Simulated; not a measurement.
# Simulated STM of Pt(110)-(1x3)-Sb surface alloy, part 3 of 4

Wanted: filled- and empty-state images of Pt(110)-(1x3)-Sb surface alloy.

Plane-wave DFT, PBE-D3(BJ), built-in PAW (the session's first sound run).

So far, work function, upper face (eV): step 2 (relaxing the slab) 4.69; step 3 (band densities for the images) 4.68.

## Step 4: Another functional: hamiltonian.xc = "rpbe"

This step: plane-wave DFT, RPBE, built-in PAW; Tersoff-Hamann images, but for the change named below.

The geometry is kept and the functional is RPBE; other changes against the main runs: but for the change named below files and no dispersion term, which doesn't act on the electrons.

input.yaml

```yaml
crystal:
  lattice:
    - [11.76, 0.0, 0.0]
    - [0.0, 2.7718585823, 0.0]
    - [0.0, 0.0, 22.8917171645]
  atoms:
    - { symbol: Pt, position: [1.7e-09, 0.0, 0.3713133418] }
    - { symbol: Pt, position: [0.3333333317, 0.0, 0.3713133418] }
    - { symbol: Pt, position: [0.6666666667, 0.0, 0.3713133418] }
    - { symbol: Pt, position: [0.1666666667, 0.5, 0.4318561696] }
    - { symbol: Pt, position: [0.5000000017, 0.5, 0.4318561696] }
    - { symbol: Pt, position: [0.8333333317, 0.5, 0.4318561696] }
    - { symbol: Pt, position: [-0.001735702, 0.0, 0.4919512235] }
    - { symbol: Pt, position: [0.3350690354, 0.0, 0.4919512235] }
    - { symbol: Pt, position: [0.6666666667, 0.0, 0.494166192] }
    - { symbol: Pt, position: [0.1666666667, 0.5, 0.5575542028] }
    - { symbol: Pt, position: [0.5097161674, 0.5, 0.5617050003] }
    - { symbol: Pt, position: [0.8236171659, 0.5, 0.5617050003] }
    - { symbol: Pt, position: [-0.0024796387, 0.0, 0.6088838456] }
    - { symbol: Pt, position: [0.335812972, 0.0, 0.6088838456] }
    - { symbol: Sb, position: [0.6666666667, 0.0, 0.6263945343] }
kpoints:
  mp_grid: { grid: [6, 22, 1] }
hamiltonian:
  xc: rpbe
scf:
  occupations: { method: fermi_dirac, width: 0.05 }
  convergence: { dr2_threshold: 1.0e-09 }
  n_extra_bands: 30
efield:
  axis: 3
  dipole_correction: true
  ramp_position: 0.97
  ramp_width: 0.06
output:
  band_densities: [{ e_range: [-1.0, 0] }, { e_range: [0, 1.0] }]
  write_potential: true
  write_density: true
  volumetric_format: npy
```

Started as:

```sh
dft run input.yaml --threads 4 --pin off --max-ram 12288MiB --backend cpu --events-out ev --progress --plain --runs-dir out
```

Numbers of over 12 decimals in the logs are rounded to 6 here.

Output:

```text
[...]
Crystal: 15 atoms, lattice volume = 746.203 Å³
Basis set: ecut = 420 eV, 14631 PW (Γ)
Bands: 164, of which v1, the nominal top of the filled ones, is band 134 counted from 1 (133 counted from 0)
Symmetry: 4 space group operations
[...]
k-points: 48 of 132
[...]
SCF iter   1: F=—  HF=-182003.053675 eV  |F-HF|=—  |Δ(HF+E_count)|=         —  Δρ=1.00e-2  dr2=6.46e0  ethr=1.77e-3  p=0.064 e·Å  D=1.54e-2 V/Å  ΔV_dip=-0.35 eV  dr2_dipole=1.77e0  V_vac-E_F(+/−)=4.55/4.90 eV  ⟨swp⟩=8.0  Hψ=33721  notcnv=0  defer=467
[...]
SCF iter  15: F=-182002.924267 eV  HF=-182002.924267 eV  |F-HF|=2.91e-10  |Δ(HF+E_count)|=   4.05e-9  Δρ=1.26e-7  dr2=3.78e-10  ethr=1.00e-12  p=0.099 e·Å  D=2.40e-2 V/Å  ΔV_dip=-0.55 eV  dr2_dipole=2.01e-12  V_vac-E_F(+/−)=4.53/5.08 eV  ⟨swp⟩=16.0  Hψ=30108  notcnv=0
SCF 1 converged in 15 iterations: F = -182002.924267 eV  dr2 = 3.78e-10
[...]
SCF converged after 15 iterations
Free energy (F): -182002.924267 eV
[...]
Internal energy: -182002.702513 eV  (E = F + TS)
E sigma→0 (E₀):  -182002.813390 eV
Entropy (-TS):   -0.221754 eV (-14.784 meV/atom)
Fermi energy:    3.733570 eV
Dipole field:    D = 0.024036 V/Å  (p = 0.099118 e·Å, saw-weighted, corrected)
Work function:   Φ+ = 4.5324 eV   Φ− = 5.0826 eV
[...]
--- Band table (eV; the first three rows and the last of 48) ---
  k-point 0: bands = [... 130 lower, 3.4301, 3.5207, 3.5485, 3.6631, 3.6655, 3.7141, 3.7253, 3.7751, ... 26 higher]
  k-point 1: bands = [... 130 lower, 3.3305, 3.4201, 3.5449, 3.6014, 3.6855, 3.7292, 3.7421, 3.8554, ... 26 higher]
  k-point 2: bands = [... 130 lower, 3.2383, 3.4701, 3.4951, 3.5798, 3.6143, 3.6309, 3.7397, 3.7519, ... 26 higher]
  k-point 47: bands = [... 130 lower, 3.9230, 4.0348, 4.0379, 4.5412, 5.0712, 5.2538, 5.7807, 5.8318, ... 26 higher]
--- Band densities, each state counted as filled ---
  window                                       electrons  max residual (eV)  cut levels
  e_range: [-1, 0]                             24.136364             4.0e-6           0
  e_range: [0, 1]                              11.651515             5.0e-4           0
```

Run time: 4.4 min. Hardware: 4 threads of Arm Neoverse V2, shared host; peak memory 6.4 GiB.

Numbers from this step:

```
energy at zero smearing        : -182002.8134 eV
work function, upper face      : 4.532 eV
work function, lower face      : 5.083 eV
dipole along the normal        : 0.09912 e·Å
decay constant at -1 V         : 1.169 Å⁻¹
decay constant at +1 V         : 1.115 Å⁻¹
step between the vacuum levels : -0.5502 eV
```

Tip height over the top atom over a1 and a2. Constant current at the density 4.086e-04 e/Å^3, sample bias -1 V.

Ten even steps from '_' (1.97 Å) to '@' (2.77 Å):
```
%%##**==::::==**##%%%%##**====**%%@@@@@@##++==++##%%%%
%%##**==::::==**##%%%%##**====**%%@@@@@@##++==++##%%%%
%%##**==..::==**##%%%%##**====**%%@@@@@@##++==++**##%%
%%##++--....==**##%%%%##**====**%%@@@@%%##++==++**##%%
####++--....--++########++====**%%@@@@%%##++--==**##%%
##**++--__..--++########++====++##@@@@%%##==--==**####
##**++::____--++**####**++----++##%%@@%%**==--==**####
##**++::____::++**####**++----++##%%%%%%**==--==++####
##**==::____::++**####**++----++##%%%%%%**==--==++**##
##**==::____::++**####**++----++##%%%%%%**==--==++**##
##**==::____::++**####**++----++##%%%%%%**==--==++**##
##**++::____::++**####**++----++##%%%%%%**==--==++####
##**++::____--++**####**++----++##%%@@%%**==--==**####
##**++--__..--++########++====++##@@@@%%##==--==**####
####++--....--++########++====**%%@@@@%%##++--==**##%%
%%##++--....==**##%%%%##**====**%%@@@@%%##++==++**##%%
%%##**==..::==**##%%%%##**====**%%@@@@@@##++==++**##%%
%%##**==::::==**##%%%%##**====**%%@@@@@@##++==++##%%%%
%%##**==::::==**##%%%%##**====**%%@@@@@@##++==++##%%%%
%%##**==::::==**##%%%%##**====**%%@@@@@@##++==++##%%%%
```
Columns: a1 from 0 to 0.975; rows upwards: a2 from 0 to 0.95.

Tip height over the top atom over a1 and a2. Constant current at the density 6.496e-04 e/Å^3, sample bias +1 V.

Ten even steps from '_' (2.01 Å) to '@' (2.93 Å):
```
****==--....--++****++==::::--**%%@@@@@@##++::::--++**
**++==--....--==****++==::..--**%%@@@@@@##++::::--++**
**++==--....--==++**++==::..--**%%@@@@@@##++::..--++++
++++==::....--==++++++==::..--**%%@@@@@@##++::..--==++
++++==::__..::==++++++--::..--**%%@@@@%%##==::..--==++
++++--::____::==++++==--....::++##@@@@%%##==....::==++
++==--::____::--==++==--..__::++##%%@@%%**==..__::==++
++==--..____::--==++==--..__::++##%%@@%%**==..__::--==
====--..____..--======--..__::++##%%%%%%**--..__::--==
====--..____..--======::..__::++##%%%%%%**--..__::--==
====--..____..--======--..__::++##%%%%%%**--..__::--==
++==--..____::--==++==--..__::++##%%@@%%**==..__::--==
++==--::____::--==++==--..__::++##%%@@%%**==..__::==++
++++--::____::==++++==--....::++##@@@@%%##==....::==++
++++==::__..::==++++++--::..--**%%@@@@%%##==::..--==++
++++==::....--==++++++==::..--**%%@@@@@@##++::..--==++
**++==--....--==++**++==::..--**%%@@@@@@##++::..--++++
**++==--....--==****++==::..--**%%@@@@@@##++::::--++**
****==--....--++****++==::::--**%%@@@@@@##++::::--++**
****==--....--++****++==::::--**%%@@@@@@##++::::--++**
```
Columns: a1 from 0 to 0.975; rows upwards: a2 from 0 to 0.95.

The work function comes to 4.53 eV, -0.15 eV from the first level.

## Step 5: Another functional: hamiltonian.xc = "lda"

This step: plane-wave DFT, LDA, built-in PAW; Tersoff-Hamann images, but for the change named below.

The geometry is kept and the functional is LDA; other changes against the main runs: but for the change named below files and no dispersion term, which doesn't act on the electrons.

input.yaml, as its differences from that of step 4:

```diff
@@ -24,3 +24,3 @@
 hamiltonian:
-  xc: rpbe
+  xc: lda
 scf:
```

Output:

```text
[...]
Crystal: 15 atoms, lattice volume = 746.203 Å³
Basis set: ecut = 420 eV, 14631 PW (Γ)
Bands: 164, of which v1, the nominal top of the filled ones, is band 134 counted from 1 (133 counted from 0)
Symmetry: 4 space group operations
[...]
k-points: 48 of 132
[...]
SCF iter   1: F=—  HF=-177757.161132 eV  |F-HF|=—  |Δ(HF+E_count)|=         —  Δρ=1.04e-2  dr2=6.28e0  ethr=1.77e-3  p=0.064 e·Å  D=1.54e-2 V/Å  ΔV_dip=-0.35 eV  dr2_dipole=1.68e0  V_vac-E_F(+/−)=4.92/5.27 eV  ⟨swp⟩=7.8  Hψ=33593  notcnv=0  defer=476
[...]
SCF iter  15: F=-177756.988683 eV  HF=-177756.988683 eV  |F-HF|=3.78e-10  |Δ(HF+E_count)|=   6.64e-9  Δρ=1.27e-7  dr2=3.32e-10  ethr=1.00e-12  p=0.112 e·Å  D=2.73e-2 V/Å  ΔV_dip=-0.62 eV  dr2_dipole=3.08e-12  V_vac-E_F(+/−)=5.02/5.65 eV  ⟨swp⟩=17.0  Hψ=31259  notcnv=0
SCF 1 converged in 15 iterations: F = -177756.988683 eV  dr2 = 3.32e-10
[...]
SCF converged after 15 iterations
Free energy (F): -177756.988683 eV
[...]
Internal energy: -177756.762507 eV  (E = F + TS)
E sigma→0 (E₀):  -177756.875595 eV
Entropy (-TS):   -0.226175 eV (-15.078 meV/atom)
Fermi energy:    3.226651 eV
Dipole field:    D = 0.027254 V/Å  (p = 0.112390 e·Å, saw-weighted, corrected)
Work function:   Φ+ = 5.0236 eV   Φ− = 5.6475 eV
[...]
--- Band table (eV; the first three rows and the last of 48) ---
  k-point 0: bands = [... 130 lower, 2.9563, 2.9947, 3.0682, 3.1448, 3.1728, 3.1908, 3.2274, 3.2427, ... 26 higher]
  k-point 1: bands = [... 130 lower, 2.8317, 2.9359, 3.0667, 3.0942, 3.1734, 3.2125, 3.2410, 3.3536, ... 26 higher]
  k-point 2: bands = [... 130 lower, 2.7551, 2.9894, 2.9966, 3.0795, 3.1187, 3.1204, 3.2321, 3.2463, ... 26 higher]
  k-point 47: bands = [... 130 lower, 3.4183, 3.5252, 3.5295, 4.0108, 4.5438, 4.7428, 5.2442, 5.2977, ... 26 higher]
--- Band densities, each state counted as filled ---
  window                                       electrons  max residual (eV)  cut levels
  e_range: [-1, 0]                             24.318182             3.9e-6           0
  e_range: [0, 1]                              11.621212             4.9e-4           0
```

Wall time 4.3 min (4 threads); peak memory 6.3 GiB; 17 min of CPU time.

This step gave:

```yaml
energy_at_zero_smearing: -177756.8756 eV
work_function_upper_face: 5.024 eV
work_function_lower_face: 5.648 eV
dipole_along_the_normal: 0.1124 e·Å
decay_constant_at_minus_1_v: 1.241 Å⁻¹
decay_constant_at_plus_1_v: 1.193 Å⁻¹
step_between_the_vacuum_levels: -0.6239 eV
```

Tip height over the top atom over a1 and a2. Constant current at the density 3.827e-04 e/Å^3, sample bias -1 V.

Values in Å, 12 rows by 16 columns, each cell a mean:
```
2.60 2.45 2.22 2.24 2.48 2.61 2.60 2.46 2.38 2.58 2.74 2.70 2.50 2.38 2.52 2.62
2.59 2.43 2.20 2.22 2.46 2.60 2.59 2.44 2.37 2.56 2.73 2.69 2.49 2.36 2.50 2.61
2.57 2.41 2.17 2.19 2.44 2.58 2.57 2.42 2.35 2.54 2.71 2.67 2.47 2.34 2.48 2.59
2.55 2.38 2.13 2.16 2.41 2.55 2.55 2.39 2.32 2.52 2.69 2.65 2.44 2.31 2.46 2.57
2.53 2.36 2.10 2.12 2.39 2.54 2.53 2.37 2.30 2.50 2.67 2.64 2.42 2.29 2.43 2.55
2.52 2.34 2.08 2.11 2.38 2.53 2.52 2.36 2.28 2.49 2.67 2.63 2.41 2.28 2.42 2.54
2.52 2.35 2.09 2.12 2.39 2.53 2.52 2.37 2.29 2.50 2.67 2.63 2.42 2.28 2.43 2.54
2.54 2.37 2.12 2.14 2.41 2.55 2.54 2.39 2.31 2.51 2.68 2.65 2.43 2.30 2.45 2.56
2.56 2.40 2.15 2.18 2.43 2.57 2.56 2.41 2.33 2.53 2.70 2.66 2.45 2.33 2.47 2.58
2.58 2.42 2.19 2.21 2.46 2.59 2.58 2.44 2.36 2.56 2.72 2.69 2.48 2.35 2.50 2.60
2.60 2.44 2.21 2.24 2.47 2.60 2.60 2.45 2.38 2.57 2.74 2.70 2.49 2.37 2.51 2.62
2.60 2.45 2.22 2.25 2.48 2.61 2.60 2.46 2.39 2.58 2.74 2.71 2.50 2.38 2.52 2.62
```
Columns: a1 from 0 to 0.975; rows upwards: a2 from 0 to 0.95.

Tip height over the top atom over a1 and a2. Constant current at the density 5.679e-04 e/Å^3, sample bias +1 V.

Ten even steps from '_' (2.01 Å) to '@' (2.92 Å):
```
**++==--....--==++**++==--::==**%%@@@@@@##++--::--++**
**++==::....--==++**++==--::==**%%@@@@@@##++--::--++++
++++==::....::==++++++==::::--**%%@@@@@@##++::::--==++
++++==::....::==++++++==::::--**%%@@@@@@##++::::--==++
++++==::____::==++++++--::..--**%%@@@@%%##++::..--==++
++==--::____::--==++==--::..--**%%@@@@%%##==::..::==++
++==--..____::--==++==--....--++##@@@@%%##==::..::====
====--..____..--======--....--++##%%@@%%**==....::--==
====--..____..--======--....::++##%%@@%%**==....::--==
====--..____..--======--....::++##%%@@%%**==....::--==
====--..____..--======--....::++##%%@@%%**==....::--==
====--..____..--======--....--++##%%@@%%**==....::--==
++==--..____::--==++==--....--++##@@@@%%##==::..::====
++==--::____::--==++==--::..--**%%@@@@%%##==::..::==++
++++==::____::==++++++--::..--**%%@@@@%%##++::..--==++
++++==::....::==++++++==::::--**%%@@@@@@##++::::--==++
++++==::....::==++++++==::::--**%%@@@@@@##++::::--==++
**++==::....--==++**++==--::==**%%@@@@@@##++--::--++++
**++==--....--==++**++==--::==**%%@@@@@@##++--::--++**
**++==--....--==++**++==--::==**%%@@@@@@##++--::--++**
```
Columns: a1 from 0 to 0.975; rows upwards: a2 from 0 to 0.95.

The work function comes to 5.02 eV, +0.34 eV from the first level.

## Step 6: The same run with other settings

This step: plane-wave DFT, PBE-D3(BJ), built-in PAW; Tersoff-Hamann images.

A run with a changed input: it repeats the earlier run that gave the images with kpoints.mp_grid.grid from [6, 22, 1] to [2, 6, 1]; its output block differs too.

input.yaml, as its differences from that of step 5:

```diff
@@ -22,5 +22,6 @@
 kpoints:
-  mp_grid: { grid: [6, 22, 1] }
+  mp_grid: { grid: [2, 6, 1] }
 hamiltonian:
-  xc: lda
+  xc: pbe
+  dispersion: d3bj
 scf:
```

Output:

```text
[...]
Crystal: 15 atoms, lattice volume = 746.203 Å³
Basis set: ecut = 420 eV, 14631 PW (Γ)
Bands: 164, of which v1, the nominal top of the filled ones, is band 134 counted from 1 (133 counted from 0)
Symmetry: 4 space group operations
[...]
k-points: 8 of 12
[...]
SCF iter   1: F=—  HF=-181808.695773 eV  |F-HF|=—  |Δ(HF+E_count)|=         —  Δρ=9.18e-3  dr2=4.76e0  ethr=1.77e-3  p=0.064 e·Å  D=1.54e-2 V/Å  ΔV_dip=-0.35 eV  dr2_dipole=1.13e0  V_vac-E_F(+/−)=4.61/4.97 eV  ⟨swp⟩=7.9  Hψ=5597  notcnv=0  defer=54
[...]
SCF iter  16: F=-181808.572164 eV  HF=-181808.572164 eV  |F-HF|=0.00e0  |Δ(HF+E_count)|=   1.05e-9  Δρ=1.11e-7  dr2=3.28e-10  ethr=1.00e-12  p=0.101 e·Å  D=2.44e-2 V/Å  ΔV_dip=-0.56 eV  dr2_dipole=2.15e-11  V_vac-E_F(+/−)=4.70/5.26 eV  ⟨swp⟩=15.6  Hψ=4355  notcnv=0
SCF 1 converged in 16 iterations: F = -181808.572164 eV  dr2 = 3.28e-10
[...]
SCF converged after 16 iterations
Free energy (F): -181808.572164 eV
[...]
Internal energy: -181808.372248 eV  (E = F + TS)
E sigma→0 (E₀):  -181808.472206 eV
Entropy (-TS):   -0.199915 eV (-13.328 meV/atom)
Fermi energy:    3.585394 eV
Dipole field:    D = 0.024439 V/Å  (p = 0.100781 e·Å, saw-weighted, corrected)
Work function:   Φ+ = 4.7007 eV   Φ− = 5.2601 eV
[...]
--- Band table (eV; the first three rows and the last of 8) ---
  k-point 0: bands = [... 130 lower, 3.3142, 3.3714, 3.4160, 3.5209, 3.5248, 3.5671, 3.5912, 3.6127, ... 26 higher]
  k-point 1: bands = [... 130 lower, 3.0115, 3.1159, 3.2829, 3.2926, 3.4297, 3.5456, 3.6381, 3.8839, ... 26 higher]
  k-point 2: bands = [... 130 lower, 3.2692, 3.3100, 3.4000, 3.4565, 3.5955, 3.7831, 3.8684, 4.3438, ... 26 higher]
  k-point 7: bands = [... 130 lower, 3.7818, 3.9057, 3.9062, 4.3876, 4.9237, 5.1039, 5.6255, 5.6814, ... 26 higher]
--- Band densities, each state counted as filled ---
  window                                       electrons  max residual (eV)  cut levels
  e_range: [-1, 0]                             23.666667             2.2e-6           0
  e_range: [0, 1]                              12.333333             1.9e-4           0
```

The job ended after 37 s (4 threads; peak memory 2.7 GiB; 2.4 min of CPU time).

| quantity | this run | earlier run | difference |
| --- | --- | --- | --- |
| work function, upper face (eV) | 4.701 | 4.680 | 0.020 |
| work function, lower face (eV) | 5.260 | 5.256 | 0.0041 |
| dipole along the normal (e·Å) | 0.1008 | 0.1037 | -0.0029 |
| decay constant at -1 V (Å⁻¹) | 1.202 | 1.192 | 0.0098 |
| corrugation at -1 V, setpoint from 2.5 Å (Å) | 0.8358 | 0.8041 | 0.032 |
| decay constant at +1 V (Å⁻¹) | 1.152 | 1.141 | 0.011 |
| corrugation at +1 V, setpoint from 2.5 Å (Å) | 0.8689 | 0.9386 | -0.070 |

What moves beyond 0.01 in its unit (for the dipole 0.5 % and 5e-5 e·Å, for corrugations under 0.1 Å a tenth of their size): corrugation at +1 V, setpoint from 2.5 Å (-0.0698 Å), dipole along the normal (-0.00291 e·Å), corrugation at -1 V, setpoint from 2.5 Å (+0.0317 Å), work function, upper face (+0.0202 eV) and decay constant at +1 V (+0.011 Å⁻¹).

The change shows in the results, which are not taken further.

(Part 3 of 4 ends here.)

[Logs are printed without paths, hosts, clocks, repeated set-up lines and the standing remarks that a program may print on its own settings, such as how far it seeks lower states.]

[Hosts, paths, dates, database ids (printed as entryN), source tags and the programs' standing remarks are cut or masked in the printed files.]
